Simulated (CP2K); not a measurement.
# Core excitations of thiourea, part 2 of 2

Aim: the absorption lines of gas-phase thiourea (S L₂,₃ and C K edges), atom by atom, and how they depend on functional, basis and the core-level correction.

CP2K 2026.2; core excitations of thiourea by linear-response TDDFT with core-valence separation.

So far. Step 2 (Geometry): The optimisation converged. Bond lengths (Å): N1–C2 1.373, C2–N3 1.373, C2–S4 1.665, N–H 1.013 to 1.016. Step 4 (GW2X correction, S L₂,₃ edge): The lowest line over the strength cut lies at 165.24 eV, against 162.03 eV (PBEh(45%), aug-cc-pVDZ).

## Step 5: C K edge, PBEh(45%), aug-cc-pVDZ

Level of this step: core excitations by linear-response TDDFT with core-valence separation, all-electron GAPW, PBEh(45%) (CP2K).

One atom of each bonding pattern is excited: C2 (bonded to 2 N and S).

File run.inp:

```
&GLOBAL
  PROJECT mol
  RUN_TYPE ENERGY
  PRINT_LEVEL LOW
  PREFERRED_DIAG_LIBRARY SCALAPACK
&END GLOBAL
&FORCE_EVAL
  &DFT
    BASIS_SET_FILE_NAME EMSL_BASIS_SETS
    POTENTIAL_FILE_NAME POTENTIAL
    AUTO_BASIS RI_XAS MEDIUM
    CHARGE 0
    &MGRID
      CUTOFF 300
      REL_CUTOFF 50
      NGRIDS 5
    &END MGRID
    &QS
      METHOD GAPW
    &END QS
    &POISSON
      PERIODIC NONE
      PSOLVER WAVELET
    &END POISSON
    &SCF
      SCF_GUESS ATOMIC
      EPS_SCF 1.0E-07
      MAX_SCF 60
    &END SCF
    &XC
      &XC_FUNCTIONAL
        &HYB_GGA_XC_PBEH
          _BETA 0.45
        &END HYB_GGA_XC_PBEH
      &END XC_FUNCTIONAL
      &HF
        FRACTION 0.45
        &MEMORY
          MAX_MEMORY 3000
        &END MEMORY
      &END HF
    &END XC
    &XAS_TDP
      &DONOR_STATES
        DEFINE_EXCITED BY_INDEX
        ATOM_LIST 2
        STATE_TYPES 1s
        N_SEARCH 8
        LOCALIZE
      &END DONOR_STATES
      TAMM_DANCOFF T
      N_EXCITED 30
      GRID C 150 200
      &KERNEL
        RI_REGION 3
        &XC_FUNCTIONAL
          &HYB_GGA_XC_PBEH
            _BETA 0.45
          &END HYB_GGA_XC_PBEH
        &END XC_FUNCTIONAL
        &EXACT_EXCHANGE
          FRACTION 0.45
        &END EXACT_EXCHANGE
      &END KERNEL
    &END XAS_TDP
    &LOCALIZE
    &END LOCALIZE
  &END DFT
  &SUBSYS
    &CELL
      ABC 12 12 12
      PERIODIC NONE
    &END CELL
    &TOPOLOGY
      &CENTER_COORDINATES
      &END CENTER_COORDINATES
    &END TOPOLOGY
    &COORD
      N     0.985843   -0.504824   -0.436905
      C     0.109317    0.440582    0.034377
      N    -1.124090   -0.046240    0.388740
      S     0.510375    2.051083    0.165247
      H     0.858906   -1.483453   -0.193728
      H     1.941486   -0.187561   -0.551011
      H    -1.455807   -0.925753    0.003183
      H    -1.826029    0.656167    0.590098
    &END COORD
    &KIND N
      BASIS_SET aug-cc-pVDZ
      POTENTIAL ALL
    &END KIND
    &KIND C
      BASIS_SET aug-cc-pVDZ
      POTENTIAL ALL
    &END KIND
    &KIND S
      BASIS_SET aug-cc-pVDZ
      POTENTIAL ALL
    &END KIND
    &KIND H
      BASIS_SET aug-cc-pVDZ
      POTENTIAL ALL
    &END KIND
  &END SUBSYS
&END FORCE_EVAL
```

Command:

```console
> OMP_NUM_THREADS=2 cp2k.psmp -i run.inp -o run.out
```

Numbers of over 12 decimals in the logs are rounded to 6 here.

Log:

```text
 [... SCF ...]
 Total energy:                                              -547.981328
 [...]
  # Start of calculations for donor state of type 1s for atom   2 of kind C
    The following localized MO(s) have been associated with the donor state(s)
    based on the overlap with the components of a minimal STO basis:
                                             Spin   MO index     overlap(sum)
                                                1          4          0.99815
    The next best overlap for spin 1 is 0.00000 for MO with index    1
    Mulliken population analysis retricted to the associated MO(s) yields:
                                                  Spin  MO index     charge
                                                     1         4      0.999
    Calculations done:
    First singlet XAS excitation energy (eV):                283.185881
  !===========================================================================!
  !     End of TDDFPT driven X-rays absorption spectroscopy calculations      !
  !===========================================================================!
 ENERGY| Total FORCE_EVAL ( QS ) energy [hartree]           -547.981328
```

Run time: 38 s. Hardware: 2 threads of Arm Neoverse V2, shared host; peak memory 1.3 GiB.

132 basis functions. The leading line of an atom is its first one with 35 % of the strongest within 2.5 eV of its lowest line over the strength cut. The first lines with a strength over 0.0015, states within 0.01 eV together:

| atom | energy (eV) | states | strength, one atom |
| --- | --- | --- | --- |
| C2 (bonded to 2 N and S) | 283.19 | 1 | 0.0765 |
|  | 288.23 | 1 | 0.0135 |
|  | 288.24 | 1 | 0.0082 |
|  | 288.96 | 1 | 0.0077 |
|  | 289.05 | 1 | 0.0066 |
|  | 289.55 | 1 | 0.0056 |
|  | 290.23 | 1 | 0.0016 |

On this uncorrected scale the thresholds (GW2X ionisation energy less its shift, from the run below) lie at C2 289.6 eV; lines above them are discretised continuum.

Broadened with Gaussians of full width 0.5 eV, alike atoms added (oscillator strength per eV; rows of zeros left out):

| E (eV) | sum |
| --- | --- |
| 282.50 | 0.001 |
| 282.75 | 0.018 |
| 283.00 | 0.098 |
| 283.25 | 0.137 |
| 283.50 | 0.048 |
| 283.75 | 0.004 |
| 287.00 | 0.001 |
| 287.25 | 0.002 |
| 287.50 | 0.002 |
| 287.75 | 0.004 |
| 288.00 | 0.023 |
| 288.25 | 0.040 |
| 288.50 | 0.020 |
| 288.75 | 0.016 |
| 289.00 | 0.027 |
| 289.25 | 0.018 |
| 289.50 | 0.012 |
| 289.75 | 0.007 |
| 290.00 | 0.004 |
| 290.25 | 0.010 |
| 290.50 | 0.024 |
| 290.75 | 0.027 |
| 291.00 | 0.025 |
| 291.25 | 0.023 |
| 291.50 | 0.016 |
| 291.75 | 0.008 |
| 292.00 | 0.014 |
| 292.25 | 0.023 |
| 292.50 | 0.013 |
| 292.75 | 0.007 |
| 293.00 | 0.013 |
| 293.25 | 0.017 |
| 293.50 | 0.022 |
| 293.75 | 0.025 |
| 294.00 | 0.028 |
| 294.25 | 0.030 |
| 294.50 | 0.023 |
| 294.75 | 0.020 |
| 295.00 | 0.010 |
| 295.25 | 0.006 |
| 295.50 | 0.014 |
| 295.75 | 0.013 |
| 296.00 | 0.003 |

## Step 6: GW2X correction, C K edge

Changed: GW2X switched on. The orbitals of the earlier run with this functional and basis are copied in, so most of the SCF is skipped.

Edit run.inp of step 5 so:

```diff
@@ -25,3 +25,3 @@
     &SCF
-      SCF_GUESS ATOMIC
+      SCF_GUESS RESTART
       EPS_SCF 1.0E-07
@@ -64,2 +64,4 @@
       &END KERNEL
+      &GW2X
+      &END GW2X
     &END XAS_TDP
```

Log:

```text
 [... SCF ...]
 Total energy:                                              -547.981328
 [...]
  # Start of calculations for donor state of type 1s for atom   2 of kind C
    The following localized MO(s) have been associated with the donor state(s)
    based on the overlap with the components of a minimal STO basis:
                                             Spin   MO index     overlap(sum)
                                                1          4          0.99815
[...]
4                        0.000003
      Final GW2X shift for this donor MO (eV):   5.502731
    Calculations done:
    First singlet XAS excitation energy (eV):                288.688612
    Ionization potentials for XPS (GW2X):                    295.103088
  !===========================================================================!
  !     End of TDDFPT driven X-rays absorption spectroscopy calculations      !
  !===========================================================================!
 ENERGY| Total FORCE_EVAL ( QS ) energy [hartree]           -546.659614
```

It took 14 s on 2 threads; peak memory 1.3 GiB.

The closing ENERGY line (-546.660 Ha) differs from the SCF total energy (-547.981 Ha); it is printed after the GW2X step and isn't used here.

Against PBEh(45%) in aug-cc-pVDZ, the leading line moves by +5.50 eV, to 288.69 eV.

| atom | GW2X shift (eV) | core ionisation energy (eV) | leading line (eV) | term value (eV) |
| --- | --- | --- | --- | --- |
| C2 | 5.50 | 295.10 | 288.69 | 6.41 |

## Step 7: Another functional, C K edge

Changed: functional from PBEh(45%) to BHandHLYP.

Edit run.inp of step 5 so:

```diff
@@ -31,8 +31,7 @@
       &XC_FUNCTIONAL
-        &HYB_GGA_XC_PBEH
-          _BETA 0.45
-        &END HYB_GGA_XC_PBEH
+        &HYB_GGA_XC_BHANDHLYP
+        &END HYB_GGA_XC_BHANDHLYP
       &END XC_FUNCTIONAL
       &HF
-        FRACTION 0.45
+        FRACTION 0.5
         &MEMORY
@@ -56,8 +55,7 @@
         &XC_FUNCTIONAL
-          &HYB_GGA_XC_PBEH
-            _BETA 0.45
-          &END HYB_GGA_XC_PBEH
+          &HYB_GGA_XC_BHANDHLYP
+          &END HYB_GGA_XC_BHANDHLYP
         &END XC_FUNCTIONAL
         &EXACT_EXCHANGE
-          FRACTION 0.45
+          FRACTION 0.5
         &END EXACT_EXCHANGE
```

Log:

```text
 [... SCF ...]
 Total energy:                                              -548.160268
 [...]
  # Start of calculations for donor state of type 1s for atom   2 of kind C
    The following localized MO(s) have been associated with the donor state(s)
    based on the overlap with the components of a minimal STO basis:
                                             Spin   MO index     overlap(sum)
                                                1          4          0.99809
    The next best overlap for spin 1 is 0.00000 for MO with index    1
    Mulliken population analysis retricted to the associated MO(s) yields:
                                                  Spin  MO index     charge
                                                     1         4      0.999
    Calculations done:
    First singlet XAS excitation energy (eV):                285.069288
  !===========================================================================!
  !     End of TDDFPT driven X-rays absorption spectroscopy calculations      !
  !===========================================================================!
 ENERGY| Total FORCE_EVAL ( QS ) energy [hartree]           -548.160268
```

Wall time 38 s (2 threads); peak memory 1.3 GiB; 62 s of CPU time.

Against PBEh(45%) in aug-cc-pVDZ, the leading line moves by +1.88 eV, to 285.07 eV; the strength of C2's goes from 0.0765 to 0.0802. The next line of C2 over the strength cut lies 4.39 eV higher, against 5.04.

## Step 8: Another basis, C K edge

Changed: basis from aug-cc-pVDZ to 6-311G**.

Edit run.inp of step 5 so:

```diff
@@ -88,3 +88,3 @@
     &KIND N
-      BASIS_SET aug-cc-pVDZ
+      BASIS_SET 6-311G**
       POTENTIAL ALL
@@ -92,3 +92,3 @@
     &KIND C
-      BASIS_SET aug-cc-pVDZ
+      BASIS_SET 6-311G**
       POTENTIAL ALL
@@ -96,3 +96,3 @@
     &KIND S
-      BASIS_SET aug-cc-pVDZ
+      BASIS_SET 6-311G**
       POTENTIAL ALL
@@ -100,3 +100,3 @@
     &KIND H
-      BASIS_SET aug-cc-pVDZ
+      BASIS_SET 6-311G**
       POTENTIAL ALL
```

Log:

```text
 [... SCF ...]
 Total energy:                                              -547.995814
 [...]
  # Start of calculations for donor state of type 1s for atom   2 of kind C
    The following localized MO(s) have been associated with the donor state(s)
    based on the overlap with the components of a minimal STO basis:
                                             Spin   MO index     overlap(sum)
                                                1          4          0.99984
    The next best overlap for spin 1 is 0.00000 for MO with index    1
    Mulliken population analysis retricted to the associated MO(s) yields:
                                                  Spin  MO index     charge
                                                     1         4      1.000
    Calculations done:
    First singlet XAS excitation energy (eV):                282.974629
  !===========================================================================!
  !     End of TDDFPT driven X-rays absorption spectroscopy calculations      !
  !===========================================================================!
 ENERGY| Total FORCE_EVAL ( QS ) energy [hartree]           -547.995814
```

The job ended after 30 s (2 threads; peak memory 1.2 GiB; 46 s of CPU time).

Against PBEh(45%) in aug-cc-pVDZ, the leading line moves by -0.21 eV, to 282.98 eV; the strength of C2's goes from 0.0765 to 0.0800. The next line of C2 over the strength cut lies 4.96 eV higher, against 5.04.

| atom | energy (eV) | states | strength, one atom |
| --- | --- | --- | --- |
| C2 (bonded to 2 N and S) | 282.98 | 1 | 0.0800 |
|  | 287.94 | 1 | 0.0071 |
|  | 288.27 | 1 | 0.0177 |
|  | 288.86 | 1 | 0.0253 |

## Step 9: Another basis, S L₂,₃ edge

Changed: basis from aug-cc-pVDZ to pc-2.

File run.inp:

```
&GLOBAL
  PROJECT mol
  RUN_TYPE ENERGY
  PRINT_LEVEL LOW
  PREFERRED_DIAG_LIBRARY SCALAPACK
&END GLOBAL
&FORCE_EVAL
  &DFT
    BASIS_SET_FILE_NAME EMSL_BASIS_SETS
    POTENTIAL_FILE_NAME POTENTIAL
    AUTO_BASIS RI_XAS MEDIUM
    CHARGE 0
    &MGRID
      CUTOFF 300
      REL_CUTOFF 50
      NGRIDS 5
    &END MGRID
    &QS
      METHOD GAPW
    &END QS
    &POISSON
      PERIODIC NONE
      PSOLVER WAVELET
    &END POISSON
    &SCF
      SCF_GUESS ATOMIC
      EPS_SCF 1.0E-07
      MAX_SCF 60
    &END SCF
    &RELATIVISTIC
      METHOD ZORA
      ZORA_TYPE MP
      TRANSFORMATION ATOM
    &END RELATIVISTIC
    &XC
      &XC_FUNCTIONAL
        &HYB_GGA_XC_PBEH
          _BETA 0.45
        &END HYB_GGA_XC_PBEH
      &END XC_FUNCTIONAL
      &HF
        FRACTION 0.45
        &MEMORY
          MAX_MEMORY 3000
        &END MEMORY
      &END HF
    &END XC
    &XAS_TDP
      &DONOR_STATES
        DEFINE_EXCITED BY_INDEX
        ATOM_LIST 4
        STATE_TYPES 2p
        N_SEARCH 8
        LOCALIZE
      &END DONOR_STATES
      TAMM_DANCOFF T
      N_EXCITED 16
      EXCITATIONS RCS_SINGLET
      EXCITATIONS RCS_TRIPLET
      SOC
      GRID S 150 200
      &KERNEL
        RI_REGION 3
        &XC_FUNCTIONAL
          &HYB_GGA_XC_PBEH
            _BETA 0.45
          &END HYB_GGA_XC_PBEH
        &END XC_FUNCTIONAL
        &EXACT_EXCHANGE
          FRACTION 0.45
        &END EXACT_EXCHANGE
      &END KERNEL
    &END XAS_TDP
    &LOCALIZE
    &END LOCALIZE
  &END DFT
  &SUBSYS
    &CELL
      ABC 12 12 12
      PERIODIC NONE
    &END CELL
    &TOPOLOGY
      &CENTER_COORDINATES
      &END CENTER_COORDINATES
    &END TOPOLOGY
    &COORD
      N     0.985843   -0.504824   -0.436905
      C     0.109317    0.440582    0.034377
      N    -1.124090   -0.046240    0.388740
      S     0.510375    2.051083    0.165247
      H     0.858906   -1.483453   -0.193728
      H     1.941486   -0.187561   -0.551011
      H    -1.455807   -0.925753    0.003183
      H    -1.826029    0.656167    0.590098
    &END COORD
    &KIND N
      BASIS_SET pc-2
      POTENTIAL ALL
    &END KIND
    &KIND C
      BASIS_SET pc-2
      POTENTIAL ALL
    &END KIND
    &KIND S
      BASIS_SET pc-2
      POTENTIAL ALL
    &END KIND
    &KIND H
      BASIS_SET pc-2
      POTENTIAL ALL
    &END KIND
  &END SUBSYS
&END FORCE_EVAL
```

Log:

```text
 [... SCF ...]
 Total energy:                                              -549.653335
 [...]
  # Start of calculations for donor state of type 2p for atom   4 of kind S
    The following localized MO(s) have been associated with the donor state(s)
    based on the overlap with the components of a minimal STO basis:
                                             Spin   MO index     overlap(sum)
                                                1          6          1.40893
[...]
1         8      1.000
    Calculations done:
    First singlet XAS excitation energy (eV):                161.796495
    First triplet XAS excitation energy (eV):                161.637062
    First SOC XAS excitation energy (eV):                    161.279008
  !===========================================================================!
  !     End of TDDFPT driven X-rays absorption spectroscopy calculations      !
  !===========================================================================!
 ENERGY| Total FORCE_EVAL ( QS ) energy [hartree]           -549.653335
```

Wall time 48 s (2 threads); peak memory 1.7 GiB.

The lowest line over the strength cut lies at 161.46 eV, against 162.03 eV (PBEh(45%), aug-cc-pVDZ).

| atom | energy (eV) | states | strength, one atom |
| --- | --- | --- | --- |
| S4 (bonded to C) | 161.46 | 1 | 0.0014 |
|  | 161.59 | 1 | 0.0010 |
|  | 162.57 | 1 | 0.0011 |
|  | 162.68 | 1 | 0.0006 |

## Step 10: The S L₂,₃ edge level by level

| level | exact exchange (%) | S4 (eV) |
| --- | --- | --- |
| PBEh(45%) | 45 | 162.1 |
| PBEh(45%) + GW2X | 45 | 165.3 |

First maxima of the broadened partial spectra.

## Step 11: The C K edge level by level

| level | exact exchange (%) | C2 (eV) |
| --- | --- | --- |
| PBEh(45%) | 45 | 283.19 |
| BHandHLYP | 50 | 285.07 |
| PBEh(45%) + GW2X | 45 | 288.69 |

Leading lines.

## Step 12: Outcome

* C 1s ionisation energy, PBEh(45%) + GW2X: C2 295.10 eV
* S L₂,₃ edge, leading lines, PBEh(45%) + GW2X: S4 167.06 eV
* C K edge, leading lines, PBEh(45%) + GW2X: C2 288.69 eV

In words: At the C K edge the leading line of C2 moves from 283.2 eV (PBEh(45%)) to 285.1 eV (BHandHLYP); with GW2X it lies at 288.7 eV (PBEh(45%)). Lines are vertical, at one geometry, with no vibrational structure. GW2X ionisation energies and lines can be off by 1 to 2 eV either way, and a good line position may hide errors that cancel. Rydberg lines, and the discretised continuum above threshold, depend on the basis and the box.

[Banner, clock and machine lines of the logs are left out without a mark of their own.]

[Logs are printed without paths, hosts, clocks, repeated set-up lines and the standing remarks that a program may print on its own settings, such as how far it seeks lower states.]

[Hosts, paths, dates, database ids (printed as entryN), source tags and the programs' standing remarks are cut or masked in the printed files.]
